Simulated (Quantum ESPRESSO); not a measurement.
# Carriers in Li3SF (invented, antiperovskite type), part 3 of 5

Wanted: the gap, valleys, effective masses and constant-relaxation-time transport of Li3SF (invented, antiperovskite type).

Quantum ESPRESSO 7.5; DFT PBEsol, scalar-relativistic, plane waves, GBRV ultrasoft pseudopotentials.

So far, gap on the ground-state mesh (eV): step 2 (a first look on a coarse mesh) 2.60; step 3 (relaxing cell and atoms, occupations fixed, SCF threshold …) 3.90. The relaxed cell has a = 4.463 Å (conventional setting).

## Step 4: Ground state

The self-consistent density of the unstrained cell, on which its band runs build.

File scf.in:

```
&control
   calculation = 'scf'
   prefix = 'x'
   outdir = './tmp'
   pseudo_dir = './pseudo'
   tprnfor = .true.
   tstress = .true.
/
&system
   ibrav = 0
   nat = 5
   ntyp = 3
   ecutwfc = 45.0
   ecutrho = 270.0
   occupations = 'fixed'
   nbnd = 13
/
&electrons
   conv_thr = 1.0d-12
   mixing_beta = 0.7
   electron_maxstep = 100
/
ATOMIC_SPECIES
 F      18.9984  F.upf
 S      32.0600  S.upf
 Li      6.9400  Li.upf
CELL_PARAMETERS angstrom
     4.463079855    0.000000000    0.000000000
     0.000000000    4.463079855    0.000000000
     0.000000000    0.000000000    4.463079855
ATOMIC_POSITIONS crystal
 F      0.000000000   0.000000000   0.000000000
 S      0.500000000   0.500000000   0.500000000
 Li     0.500000000   0.500000000   0.000000000
 Li     0.500000000   0.000000000   0.500000000
 Li     0.000000000   0.500000000   0.500000000
K_POINTS automatic
 4 4 4 0 0 0
```

The run is started by

```bash
$ OMP_NUM_THREADS=1 mpirun -n 4 pw.x -nk 4 -in scf.in > scf.out
```

The log of the run:

```text
[banner, memory and clock lines left out]
Program PWSCF v.7.5

     Message from routine setup:
     using ibrav=0 with symmetry is DISCOURAGED, use correct ibrav instead

     G-vector sticks info

     bravais-lattice index     =            0
     lattice parameter (alat)  =       8.4340  a.u.
     unit-cell volume          =     599.9300 (a.u.)^3
     number of atoms/cell      =            5
     number of atomic types    =            3
     number of electrons       =        22.00
     number of Kohn-Sham states=           13
     kinetic-energy cutoff     =      45.0000  Ry
     charge density cutoff     =     270.0000  Ry
     scf convergence threshold =      1.0E-12
     mixing beta               =       0.7000
     number of iterations used =            8  plain     mixing
     Exchange-correlation= SLA  PW   PSX  PSC
                           (   1   4  10   8   0   0   0)

     celldm(1)=   8.433999  celldm(2)=   0.000000  celldm(3)=   0.000000
     celldm(4)=   0.000000  celldm(5)=   0.000000  celldm(6)=   0.000000

     crystal axes: (cart. coord. in units of alat)
               a(1) = (   1.000000   0.000000   0.000000 )
               a(2) = (   0.000000   1.000000   0.000000 )
               a(3) = (   0.000000   0.000000   1.000000 )

     reciprocal axes: (cart. coord. in units 2 pi/alat)
               b(1) = (  1.000000  0.000000  0.000000 )
               b(2) = (  0.000000  1.000000  0.000000 )
               b(3) = (  0.000000  0.000000  1.000000 )

     PseudoPot. # 1 for F  read from file:
     ./pseudo/F.upf
     Pseudo is Ultrasoft, Zval =  7.0
     Using radial grid of  799 points,  4 beta functions with:
                l(1) =   0
                l(2) =   0
                l(3) =   1
                l(4) =   1
     Q(r) pseudized with  8 coefficients,  rinner =    0.950   0.950   0.950

     PseudoPot. # 2 for S  read from file:
     ./pseudo/S.upf
     Pseudo is Ultrasoft + core correction, Zval =  6.0
     Using radial grid of  907 points,  6 beta functions with:
                l(1) =   0
                l(2) =   0
                l(3) =   1
                l(4) =   1
                l(5) =   2
                l(6) =   2
     Q(r) pseudized with  8 coefficients,  rinner =    1.300   1.300   1.300
                                                       1.300   1.300

     PseudoPot. # 3 for Li read from file:
     ./pseudo/Li.upf
     Pseudo is Ultrasoft, Zval =  3.0
     Using radial grid of  751 points,  5 beta functions with:
                l(1) =   0
                l(2) =   0
                l(3) =   0
                l(4) =   1
                l(5) =   1
     Q(r) pseudized with 10 coefficients,  rinner =    1.150   1.150   1.150

     atomic species   valence    mass     pseudopotential
     F                 7.00    18.99840     F ( 1.00)
     S                 6.00    32.06000     S ( 1.00)
     Li                3.00     6.94000     Li( 1.00)

     48 Sym. Ops., with inversion, found

   Cartesian axes

     site n.     atom                  positions (alat units)
         1        F      tau(   1) = (   0.0000000   0.0000000   0.0000000  )
         2        S      tau(   2) = (   0.5000000   0.5000000   0.5000000  )
         3        Li     tau(   3) = (   0.5000000   0.5000000   0.0000000  )
         4        Li     tau(   4) = (   0.5000000   0.0000000   0.5000000  )
         5        Li     tau(   5) = (   0.0000000   0.5000000   0.5000000  )

     number of k points=    10
                       cart. coord. in units 2pi/alat
        k(    1) = (   0.0000000   0.0000000   0.0000000), wk =   0.0312500
        k(    2) = (   0.0000000   0.0000000   0.2500000), wk =   0.1875000
        k(    3) = (   0.0000000   0.0000000  -0.5000000), wk =   0.0937500
        k(    4) = (   0.0000000   0.2500000   0.2500000), wk =   0.3750000
        k(    5) = (   0.0000000   0.2500000  -0.5000000), wk =   0.3750000
        k(    6) = (   0.0000000  -0.5000000  -0.5000000), wk =   0.0937500
        k(    7) = (   0.2500000   0.2500000   0.2500000), wk =   0.2500000
        k(    8) = (   0.2500000   0.2500000  -0.5000000), wk =   0.3750000
        k(    9) = (   0.2500000  -0.5000000  -0.5000000), wk =   0.1875000
        k(   10) = (  -0.5000000  -0.5000000  -0.5000000), wk =   0.0312500

     Dense  grid:    45025 G-vectors     FFT dimensions: (  45,  45,  45)

     Smooth grid:    24405 G-vectors     FFT dimensions: (  40,  40,  40)

     Initial potential from superposition of free atoms

     starting charge      20.6475, renormalised to      22.0000
     Starting wfcs are   23 randomized atomic wfcs

     per-process dynamical memory:    42.1 Mb

     Self-consistent Calculation

     iteration #  1     ecut=    45.00 Ry     beta= 0.70
     Davidson diagonalization with overlap
     ethr =  1.00E-02,  avg # of iterations =  2.2

     total energy              =    -115.60051146 Ry
     estimated scf accuracy    <       0.72635409 Ry

     iteration #  2     ecut=    45.00 Ry     beta= 0.70
     Davidson diagonalization with overlap
     ethr =  3.30E-03,  avg # of iterations =  2.7

     total energy              =    -115.86256264 Ry
     estimated scf accuracy    <       1.24612279 Ry

     iteration #  3     ecut=    45.00 Ry     beta= 0.70
     Davidson diagonalization with overlap
     ethr =  3.30E-03,  avg # of iterations =  2.0

     total energy              =    -115.98872815 Ry
     estimated scf accuracy    <       0.06223801 Ry

     iteration #  4     ecut=    45.00 Ry     beta= 0.70
     Davidson diagonalization with overlap
     ethr =  2.83E-04,  avg # of iterations =  3.8

     total energy              =    -116.01244371 Ry
     estimated scf accuracy    <       0.00865825 Ry

     iteration #  5     ecut=    45.00 Ry     beta= 0.70
     Davidson diagonalization with overlap
     ethr =  3.94E-05,  avg # of iterations =  3.4

     total energy              =    -116.01280008 Ry
     estimated scf accuracy    <       0.00121741 Ry

     iteration #  6     ecut=    45.00 Ry     beta= 0.70
     Davidson diagonalization with overlap
     ethr =  5.53E-06,  avg # of iterations =  4.0

     total energy              =    -116.01335716 Ry
     estimated scf accuracy    <       0.00021087 Ry

     iteration #  7     ecut=    45.00 Ry     beta= 0.70
     Davidson diagonalization with overlap
     ethr =  9.59E-07,  avg # of iterations =  2.0

     total energy              =    -116.01333896 Ry
     estimated scf accuracy    <       0.00007118 Ry

     iteration #  8     ecut=    45.00 Ry     beta= 0.70
     Davidson diagonalization with overlap
     ethr =  3.24E-07,  avg # of iterations =  3.0

     total energy              =    -116.01336580 Ry
     estimated scf accuracy    <       0.00000633 Ry

     iteration #  9     ecut=    45.00 Ry     beta= 0.70
     Davidson diagonalization with overlap
     ethr =  2.88E-08,  avg # of iterations =  4.4

     total energy              =    -116.01336633 Ry
     estimated scf accuracy    <       0.00000247 Ry

     iteration # 10     ecut=    45.00 Ry     beta= 0.70
     Davidson diagonalization with overlap
     ethr =  1.12E-08,  avg # of iterations =  2.8

     total energy              =    -116.01336727 Ry
     estimated scf accuracy    <       0.00000086 Ry

     iteration # 11     ecut=    45.00 Ry     beta= 0.70
     Davidson diagonalization with overlap
     ethr =  3.89E-09,  avg # of iterations =  2.0

     total energy              =    -116.01336732 Ry
     estimated scf accuracy    <       0.00000008 Ry

     iteration # 12     ecut=    45.00 Ry     beta= 0.70
     Davidson diagonalization with overlap
     ethr =  3.70E-10,  avg # of iterations =  4.0

     total energy              =    -116.01336735 Ry
     estimated scf accuracy    <       0.00000002 Ry

     iteration # 13     ecut=    45.00 Ry     beta= 0.70
     Davidson diagonalization with overlap
     ethr =  1.08E-10,  avg # of iterations =  2.2

     total energy              =    -116.01336736 Ry
     estimated scf accuracy    <          2.2E-11 Ry

     iteration # 14     ecut=    45.00 Ry     beta= 0.70
     Davidson diagonalization with overlap
     ethr =  1.00E-13,  avg # of iterations = 10.4

     total energy              =    -116.01336736 Ry
     estimated scf accuracy    <          8.9E-11 Ry

     iteration # 15     ecut=    45.00 Ry     beta= 0.70
     Davidson diagonalization with overlap
     ethr =  1.00E-13,  avg # of iterations =  2.0

     total energy              =    -116.01336736 Ry
     estimated scf accuracy    <          4.9E-11 Ry

     iteration # 16     ecut=    45.00 Ry     beta= 0.70
     Davidson diagonalization with overlap
     ethr =  1.00E-13,  avg # of iterations =  2.9

     total energy              =    -116.01336736 Ry
     estimated scf accuracy    <          2.7E-12 Ry

     iteration # 17     ecut=    45.00 Ry     beta= 0.70
     Davidson diagonalization with overlap
     ethr =  1.00E-13,  avg # of iterations =  1.0

     End of self-consistent calculation

          k = 0.0000 0.0000 0.0000 (  3071 PWs)   bands (ev):

   -43.8592 -43.8427 -43.8427 -19.1033 -10.7067  -1.8560  -1.8560  -1.8560
    -0.6394  -0.6394  -0.6394   3.4432   7.2851

          k = 0.0000 0.0000 0.2500 (  3054 PWs)   bands (ev):

   -43.8570 -43.8447 -43.8427 -19.1014 -10.7355  -1.8222  -1.7154  -1.7154
    -0.8731  -0.7305  -0.7305   4.2620   6.9698

          k = 0.0000 0.0000-0.5000 (  3026 PWs)   bands (ev):

   -43.8537 -43.8480 -43.8427 -19.0995 -10.7639  -1.7754  -1.5281  -1.5281
    -1.0881  -0.8684  -0.8684   5.8617   5.9450

          k = 0.0000 0.2500 0.2500 (  3031 PWs)   bands (ev):

   -43.8551 -43.8453 -43.8439 -19.0996 -10.7627  -1.8971  -1.6889  -1.5998
    -0.9504  -0.7753  -0.5686   4.5814   6.1931

          k = 0.0000 0.2500-0.5000 (  3040 PWs)   bands (ev):

   -43.8520 -43.8480 -43.8442 -19.0977 -10.7896  -1.8768  -1.8165  -1.4569
    -0.8457  -0.7003  -0.6732   4.5659   6.3580

          k = 0.0000-0.5000-0.5000 (  3048 PWs)   bands (ev):

   -43.8482 -43.8479 -43.8479 -19.0958 -10.8151  -1.9667  -1.9667  -1.3822
    -0.8227  -0.4545  -0.4545   3.6861   7.5856

          k = 0.2500 0.2500 0.2500 (  3058 PWs)   bands (ev):

   -43.8536 -43.8453 -43.8453 -19.0977 -10.7900  -1.7398  -1.7088  -1.7088
    -0.7711  -0.7191  -0.7191   4.7901   5.9898

          k = 0.2500 0.2500-0.5000 (  3078 PWs)   bands (ev):

   -43.8508 -43.8480 -43.8453 -19.0958 -10.8171  -1.7951  -1.7839  -1.3873
    -1.0047  -0.6725  -0.5994   4.6673   5.3492

          k = 0.2500-0.5000-0.5000 (  3072 PWs)   bands (ev):

   -43.8480 -43.8479 -43.8479 -19.0939 -10.8442  -1.7450  -1.7450  -1.3129
    -0.9927  -0.6572  -0.6572   4.1825   5.4173

          k =-0.5000-0.5000-0.5000 (  3112 PWs)   bands (ev):

   -43.8479 -43.8479 -43.8479 -19.0920 -10.8730  -1.2442  -1.2442  -1.2442
    -1.1441  -1.1441  -1.1441   4.7468   4.7468

     highest occupied, lowest unoccupied level (ev):    -0.4545    3.4432

!    total energy              =    -116.01336736 Ry
     estimated scf accuracy    <          1.5E-13 Ry

     The total energy is the sum of the following terms:
     one-electron contribution =     -64.53928462 Ry
     hartree contribution      =      35.46716545 Ry
     xc contribution           =     -27.61535455 Ry
     ewald contribution        =     -59.32589364 Ry

     convergence has been achieved in  17 iterations

     Forces acting on atoms (cartesian axes, Ry/au):

     atom    1 type  1   force =     0.00000000    0.00000000    0.00000000
     atom    2 type  2   force =     0.00000000    0.00000000    0.00000000
     atom    3 type  3   force =     0.00000000    0.00000000    0.00000000
     atom    4 type  3   force =     0.00000000    0.00000000    0.00000000
     atom    5 type  3   force =     0.00000000    0.00000000    0.00000000

     Total force =     0.000000     Total SCF correction =     0.000000

     Computing stress (Cartesian axis) and pressure

          total   stress  (Ry/bohr**3)                   (kbar)     P=       -0.08
  -0.00000054   0.00000000   0.00000000           -0.08        0.00        0.00
   0.00000000  -0.00000054   0.00000000            0.00       -0.08        0.00
   0.00000000   0.00000000  -0.00000054            0.00        0.00       -0.08

     XML data file, charge density, pseudopotentials, collected wavefunctions
```

The job ended after 6 s (4 MPI ranks of Intel Xeon Platinum 8559C (Emerald Rapids), shared host; peak memory 0.11 GiB).

At this level the gap is 3.90 eV on the k-mesh of the self-consistent run, which can miss the band edges.

(Part 3 of 5 ends here.)

[Launcher and loader lines and one remark on files are left out of these logs.]

[Logs are printed without paths, hosts, clocks, repeated set-up lines and the standing remarks that a program may print on its own settings, such as how far it seeks lower states.]

[Hosts, paths, dates, database ids (printed as entryN), source tags and the programs' standing remarks are cut or masked in the printed files.]
